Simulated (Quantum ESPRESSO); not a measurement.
# CuSiO3: which magnetic order is lowest

Does CuSiO3 prefer parallel or opposed moments?

Calculated with Quantum ESPRESSO 7.5; PBEsol with U = 6 eV on Cu d (ortho-atomic projectors); plane waves with GBRV 1.5 PBEsol potentials, no spin-orbit coupling.

## Step 1: Starting point

The structure is orthorhombic, space group Pmma (No. 51). The conventional cell has a = 8.958 Å, b = 2.860 Å, c = 4.918 Å, α = 90.00°, β = 90.00°, γ = 90.00°. Nearest to Si lie 4 O at 1.64 to 1.67 Å. Nearest to Cu lie 4 O at 1.93 Å. Nearest to O lie 1 Si at 1.64 Å and 2 Cu at 1.93 Å. Nearest to O lie 2 Si at 1.67 Å. Farther neighbours and most contacts between anions are not listed.

The cell comes from Materials Project 2023-11-01, a database of computed structures, and need not be the stable phase.

## Step 2: Run 1 (ferro ++)

The signs are those of the starting moments on the seeded atoms, the atoms that are given a moment.

pw.in

```
&CONTROL
  calculation = 'scf'
  prefix = 'pwscf'
  outdir = './tmp'
  pseudo_dir = './pseudo'
  disk_io = 'nowf'
/
&SYSTEM
  ibrav = 0
  celldm(1) = 8
  nat = 10
  ntyp = 3
  ecutwfc = 40
  ecutrho = 280
  nbnd = 56
  occupations = 'smearing'
  smearing = 'fd'
  degauss = 0.00367493
  nspin = 2
  starting_magnetization(1) = 0
  starting_magnetization(2) = 0.0526
  starting_magnetization(3) = 0
/
&ELECTRONS
  conv_thr = 2d-08
  electron_maxstep = 150
  mixing_beta = 0.3
/
ATOMIC_SPECIES
Si     28.0850 si_pbesol_v1.uspp.F.UPF
Cu     63.5460 cu_pbesol_v1.2.uspp.F.UPF
O      15.9990 o_pbesol_v1.2.uspp.F.UPF
CELL_PARAMETERS alat
   2.1160536620411    0.0000000000000    0.0000000000000
   0.0000000000000    0.6756368521424    0.0000000000000
   0.0000000000000    0.0000000000000    1.1617648820344
ATOMIC_POSITIONS crystal
Si      0.7500000000    0.5000000000    0.8778590000
Si      0.2500000000    0.5000000000    0.1221410000
Cu      0.5000000000    0.0000000000    0.5000000000
Cu      0.0000000000    0.0000000000    0.5000000000
O       0.5972540000    0.5000000000    0.6956570000
O       0.4027460000    0.5000000000    0.3043430000
O       0.9027460000    0.5000000000    0.6956570000
O       0.0972540000    0.5000000000    0.3043430000
O       0.2500000000    0.0000000000    0.9452320000
O       0.7500000000    0.0000000000    0.0547680000
K_POINTS automatic
2 8 4 0 0 0
HUBBARD {ortho-atomic}
U Cu-3d 6.0000
```

The run is started by

```bash
$ OMP_NUM_THREADS=1 mpirun -n 4 pw.x -nk 4 -in pw.in > pw.out
```

Log:

```text
Program PWSCF v.7.5 starts

     Message from routine setup:
     using ibrav=0 with symmetry is DISCOURAGED, use correct ibrav instead

     K-points division:     npool     =       4
     Subspace diagonalization in iterative solution of the eigenvalue problem:

     G-vector sticks info
     --------------------
     sticks:   dense  smooth     PW     G-vecs:    dense   smooth      PW
     Sum        2047    1161    357                67303    29045    4961

     Using Slab Decomposition

     bravais-lattice index     =            0
     lattice parameter (alat)  =       8.0000  a.u.
     unit-cell volume          =     850.4097 (a.u.)^3
     number of atoms/cell      =           10
     number of atomic types    =            3
     number of electrons       =        82.00
     number of Kohn-Sham states=           56
     kinetic-energy cutoff     =      40.0000  Ry
     charge density cutoff     =     280.0000  Ry
     scf convergence threshold =      2.0E-08
     mixing beta               =       0.3000
     number of iterations used =            8  plain     mixing
     Exchange-correlation= SLA  PW   PSX  PSC
                           (   1   4  10   8   0   0   0)
     Hubbard projectors: ortho-atomic
     Hubbard parameters of DFT+U (Dudarev formulation) in eV:
     U(Cu-3d) =  6.0000

     Internal variables: lda_plus_u =T, lda_plus_u_kind = 0

     Internal variables: orbital_resolved =F, hub_pot_fix =F, apply_U = F

     celldm(1)=   8.000000  celldm(2)=   0.000000  celldm(3)=   0.000000
     celldm(4)=   0.000000  celldm(5)=   0.000000  celldm(6)=   0.000000

     crystal axes: (cart. coord. in units of alat)
               a(1) = (   2.116054   0.000000   0.000000 )
               a(2) = (   0.000000   0.675637   0.000000 )
               a(3) = (   0.000000   0.000000   1.161765 )

     reciprocal axes: (cart. coord. in units 2 pi/alat)
               b(1) = (  0.472578  0.000000  0.000000 )
               b(2) = (  0.000000  1.480085  0.000000 )
               b(3) = (  0.000000  0.000000  0.860759 )

     PseudoPot. # 1 for Si read from file:
     si_pbesol_v1.uspp.F.UPF
     Pseudo is Ultrasoft + core correction, Zval =  4.0
     Generated by new atomic code, or converted to UPF format
     Using radial grid of  899 points,  6 beta functions with:
                l(1) =   0
                l(2) =   0
                l(3) =   1
                l(4) =   1
                l(5) =   2
                l(6) =   2
     Q(r) pseudized with  8 coefficients,  rinner =    0.900   0.900   0.900
                                                       0.900   0.900

     PseudoPot. # 2 for Cu read from file:
     cu_pbesol_v1.2.uspp.F.UPF
     Pseudo is Ultrasoft + core correction, Zval = 19.0
     Generated by new atomic code, or converted to UPF format
     Using radial grid of  867 points,  6 beta functions with:
                l(1) =   0
                l(2) =   0
                l(3) =   1
                l(4) =   1
                l(5) =   2
                l(6) =   2
     Q(r) pseudized with  8 coefficients,  rinner =    1.150   1.150   1.150
                                                       1.150   1.150

     PseudoPot. # 3 for O  read from file:
     o_pbesol_v1.2.uspp.F.UPF
     Pseudo is Ultrasoft + core correction, Zval =  6.0
     Generated by new atomic code, or converted to UPF format
     Using radial grid of  737 points,  5 beta functions with:
                l(1) =   0
                l(2) =   0
                l(3) =   1
                l(4) =   1
                l(5) =   2
     Q(r) pseudized with  8 coefficients,  rinner =    0.900   0.900   0.900
                                                       0.900   0.900

     atomic species   valence    mass     pseudopotential
     Si                4.00    28.08500     Si( 1.00)
     Cu               19.00    63.54600     Cu( 1.00)
     O                 6.00    15.99900     O ( 1.00)

     Starting magnetic structure
     atomic species   magnetization
     Si              0.000
     Cu              0.053
     O               0.000

      8 Sym. Ops., with inversion, found ( 4 have fractional translation)

   Cartesian axes

     site n.     atom                  positions (alat units)
         1        Si     tau(   1) = (   1.5870402   0.3378184   1.0198658  )
         2        Si     tau(   2) = (   0.5290134   0.3378184   0.1418991  )
         3        Cu     tau(   3) = (   1.0580268   0.0000000   0.5808824  )
         4        Cu     tau(   4) = (   0.0000000   0.0000000   0.5808824  )
         5        O      tau(   5) = (   1.2638215   0.3378184   0.8081899  )
         6        O      tau(   6) = (   0.8522321   0.3378184   0.3535750  )
         7        O      tau(   7) = (   1.9102590   0.3378184   0.8081899  )
         8        O      tau(   8) = (   0.2057947   0.3378184   0.3535750  )
         9        O      tau(   9) = (   0.5290134   0.0000000   1.0981373  )
        10        O      tau(  10) = (   1.5870402   0.0000000   0.0636275  )

     number of k points=    30  Fermi-Dirac smearing, width (Ry)=  0.0037
                       cart. coord. in units 2pi/alat
        k(    1) = (   0.0000000   0.0000000   0.0000000), wk =   0.0156250
        k(    2) = (   0.0000000   0.0000000   0.2151898), wk =   0.0312500
        k(    3) = (   0.0000000   0.0000000  -0.4303797), wk =   0.0156250
        k(    4) = (   0.0000000   0.1850106   0.0000000), wk =   0.0312500
        k(    5) = (   0.0000000   0.1850106   0.2151898), wk =   0.0625000
        [... 25 further k-points ...]

     Dense  grid:    67303 G-vectors     FFT dimensions: (  96,  30,  50)

     Smooth grid:    29045 G-vectors     FFT dimensions: (  72,  24,  40)

     Check: negative core charge=   -0.000002
     Generating pointlists ...
     new r_m :   0.1594 (alat units)  1.2750 (a.u.) for type    1
     new r_m :   0.1882 (alat units)  1.5055 (a.u.) for type    2
     new r_m :   0.1594 (alat units)  1.2750 (a.u.) for type    3

     Initial potential from superposition of free atoms

     starting charge      79.9987, renormalised to      82.0000

     STARTING HUBBARD OCCUPATIONS:

     =================== HUBBARD OCCUPATIONS ===================
     ------------------------ ATOM    3 ------------------------
     Tr[ns(  3)] (up, down, total) =   5.00000  3.00000  8.00000
     Atomic magnetic moment for atom   3 =   2.00000
     [... lines left out ...]
     ------------------------ ATOM    4 ------------------------
     Tr[ns(  4)] (up, down, total) =   5.00000  3.00000  8.00000
     Atomic magnetic moment for atom   4 =   2.00000
     [... lines left out ...]
     Number of occupied Hubbard levels =   16.0000

     Atomic wfc used for Hubbard projectors are orthogonalized

     Starting wfcs are   58 randomized atomic wfcs

     Self-consistent Calculation

     iteration #  1     ecut=    40.00 Ry     beta= 0.30
     Davidson diagonalization with overlap
     ethr =  1.00E-02,  avg # of iterations =  4.8

     =================== HUBBARD OCCUPATIONS ===================
     ------------------------ ATOM    3 ------------------------
     Tr[ns(  3)] (up, down, total) =   4.94679  4.22042  9.16721
     Atomic magnetic moment for atom   3 =   0.72637
     [... lines left out ...]
     ------------------------ ATOM    4 ------------------------
     Tr[ns(  4)] (up, down, total) =   4.94679  4.22042  9.16721
     Atomic magnetic moment for atom   4 =   0.72637
     [... lines left out ...]
     Number of occupied Hubbard levels =   18.3344

     total energy              =   -1019.70893986 Ry
     estimated scf accuracy    <       1.10015368 Ry

     total magnetization       =     2.00 Bohr mag/cell
     absolute magnetization    =     2.18 Bohr mag/cell

     iteration #  2     ecut=    40.00 Ry     beta= 0.30
     Davidson diagonalization with overlap
     ethr =  1.34E-03,  avg # of iterations =  2.4

     total energy              =   -1019.81705056 Ry
     estimated scf accuracy    <       0.15005679 Ry

     total magnetization       =     2.00 Bohr mag/cell
     absolute magnetization    =     2.10 Bohr mag/cell

     iteration #  3     ecut=    40.00 Ry     beta= 0.30
     Davidson diagonalization with overlap
     ethr =  1.83E-04,  avg # of iterations =  5.2

     total energy              =   -1019.82629100 Ry
     estimated scf accuracy    <       0.04178620 Ry

     total magnetization       =     2.00 Bohr mag/cell
     absolute magnetization    =     2.11 Bohr mag/cell

     [... further iterations left out ...]

     iteration # 12     ecut=    40.00 Ry     beta= 0.30
     Davidson diagonalization with overlap
     ethr =  2.61E-10,  avg # of iterations =  2.0

     total energy              =   -1019.83055432 Ry
     estimated scf accuracy    <       0.00000008 Ry

     total magnetization       =     2.00 Bohr mag/cell
     absolute magnetization    =     2.16 Bohr mag/cell

     iteration # 13     ecut=    40.00 Ry     beta= 0.30
     Davidson diagonalization with overlap
     ethr =  9.26E-11,  avg # of iterations =  2.2

     total energy              =   -1019.83055436 Ry
     estimated scf accuracy    <       0.00000009 Ry

     total magnetization       =     2.00 Bohr mag/cell
     absolute magnetization    =     2.16 Bohr mag/cell

     iteration # 14     ecut=    40.00 Ry     beta= 0.30
     Davidson diagonalization with overlap
     ethr =  9.26E-11,  avg # of iterations =  2.5

     total energy              =   -1019.83055442 Ry
     estimated scf accuracy    <       0.00000002 Ry

     total magnetization       =     2.00 Bohr mag/cell
     absolute magnetization    =     2.16 Bohr mag/cell

     iteration # 15     ecut=    40.00 Ry     beta= 0.30
     Davidson diagonalization with overlap
     ethr =  2.55E-11,  avg # of iterations =  2.8

     Magnetic moment per site  (integrated on atomic sphere of radius R)
     atom   1 (R=0.159)  charge=  0.5637  magn=  0.0043
     atom   2 (R=0.159)  charge=  0.5637  magn=  0.0043
     atom   3 (R=0.188)  charge= 16.3507  magn=  0.7400
     atom   4 (R=0.188)  charge= 16.3507  magn=  0.7400
     atom   5 (R=0.159)  charge=  4.5620  magn=  0.1006
     atom   6 (R=0.159)  charge=  4.5620  magn=  0.1006
     atom   7 (R=0.159)  charge=  4.5620  magn=  0.1006
     atom   8 (R=0.159)  charge=  4.5620  magn=  0.1006
     atom   9 (R=0.159)  charge=  4.5914  magn=  0.0138
     atom  10 (R=0.159)  charge=  4.5914  magn=  0.0138

     End of self-consistent calculation

     =================== HUBBARD OCCUPATIONS ===================
     ------------------------ ATOM    3 ------------------------
     Tr[ns(  3)] (up, down, total) =   4.94899  4.22360  9.17259
     Atomic magnetic moment for atom   3 =   0.72540
     [... lines left out ...]
     ------------------------ ATOM    4 ------------------------
     Tr[ns(  4)] (up, down, total) =   4.94899  4.22360  9.17259
     Atomic magnetic moment for atom   4 =   0.72540
     [... lines left out ...]
     Number of occupied Hubbard levels =   18.3452

     [... lines left out ...]
     the Fermi energy is     6.2607 ev

!    total energy              =   -1019.83055444 Ry
     estimated scf accuracy    <       0.00000002 Ry
     smearing contrib. (-TS)   =      -0.00000000 Ry
     internal energy E=F+TS    =   -1019.83055444 Ry

     The total energy is F=E-TS. E is the sum of the following terms:
     one-electron contribution =    -932.58461776 Ry
     hartree contribution      =     502.16470806 Ry
     xc contribution           =    -129.07987321 Ry
     ewald contribution        =    -460.46725011 Ry
     Hubbard energy            =       0.13647858 Ry

     total magnetization       =     2.00 Bohr mag/cell
     absolute magnetization    =     2.16 Bohr mag/cell

     convergence has been achieved in  15 iterations

=------------------------------------------------------------------------------=
   JOB DONE.
=------------------------------------------------------------------------------=
```

Run time: 1.8 min. Hardware: 4 MPI ranks of Arm Neoverse V1, shared host; peak memory 0.89 GiB; 7 min of CPU time.

Spin moment in the atom's sphere by atom:

| atom | spin moment in the atom's sphere (μB) |
| --- | --- |
| Si1 | 0.004 |
| Si2 | 0.004 |
| Cu3 | 0.740 |
| Cu4 | 0.740 |
| O5 | 0.101 |
| O6 | 0.101 |
| O7 | 0.101 |
| O8 | 0.101 |
| O9 | 0.014 |
| O10 | 0.014 |

Read from the output:

| Item | Value |
| --- | --- |
| smearing term TS | 7.92e-10 eV |
| magnetization | 2 μB |
| absolute magnetization | 2.163 μB |
| final state | ferromagnetic |

Spin density in the ac plane at fractional y = 0.500, with atoms of Si and O within 0.2 Å of it.

Ten even steps from '_' (0.00 e/Å³) to '@' (0.23 e/Å³), each cell a mean:
```
__________________________________________________
__________________________________________________
______________________________..____________..____
__________________________..++**..__________****..
__________________________..**++____________++**..
____________________________....____________....__
__________________________________________________
__::==..__________..==::__________________________
__==@@::__________::@@==__________________________
__..--::__________::--..__________________________
__________________________________________________
__________________________________________________
__________________________________________________
```
Columns run along a (9.0 Å), rows up along c (4.9 Å). Atoms in or near the plane, at fractional coordinates: Si at (0.75, 0.88), Si at (0.25, 0.12), O at (0.60, 0.70), O at (0.40, 0.30), O at (0.90, 0.70), O at (0.10, 0.30).

Valence density in the ac plane at fractional y = 0.500, with atoms of Si and O within 0.2 Å of it. It is the smooth field of the valence electrons, not physical close to the nuclei.

Values in e/Å³, 7 rows by 16 columns, each cell a mean:
```
0.0 0.0 0.1 0.2 0.2 0.1 0.0 0.0 0.1 0.4 0.4 0.3 0.5 0.4 0.4 0.2
0.2 0.0 0.0 0.0 0.0 0.0 0.0 0.1 1.0 4.3 2.7 0.6 0.4 1.7 4.4 2.0
0.2 0.1 0.0 0.0 0.0 0.0 0.1 0.1 1.0 4.1 2.4 0.4 0.2 1.3 4.3 1.9
0.3 0.8 0.5 0.1 0.1 0.3 0.8 0.5 0.2 0.3 0.2 0.1 0.0 0.2 0.3 0.3
1.2 5.4 3.2 0.5 0.3 1.8 5.7 2.5 0.3 0.1 0.0 0.0 0.0 0.0 0.0 0.1
0.6 2.7 1.8 0.5 0.4 1.2 2.8 1.2 0.1 0.0 0.0 0.1 0.1 0.0 0.0 0.1
0.1 0.2 0.3 0.2 0.4 0.3 0.2 0.1 0.0 0.0 0.1 0.2 0.2 0.1 0.0 0.0
```
Columns run along a (9.0 Å), rows up along c (4.9 Å). Atoms in or near the plane, at fractional coordinates: Si at (0.75, 0.88), Si at (0.25, 0.12), O at (0.60, 0.70), O at (0.40, 0.30), O at (0.90, 0.70), O at (0.10, 0.30).

(Part 1 of 3 ends here.)

[Logs and program files are shortened in this print: banners, set-up blocks, solver, clock and traceback lines can be left out without a mark of their own.]

[Logs are printed without paths, hosts, clocks, repeated set-up lines and the standing remarks that a program may print on its own settings, such as how far it seeks lower states.]

[Hosts, paths, dates, database ids (printed as entryN), source tags and the programs' standing remarks are cut or masked in the printed files.]

[Where a cell is said to come from a database of computed structures, the database is the Materials Project.]
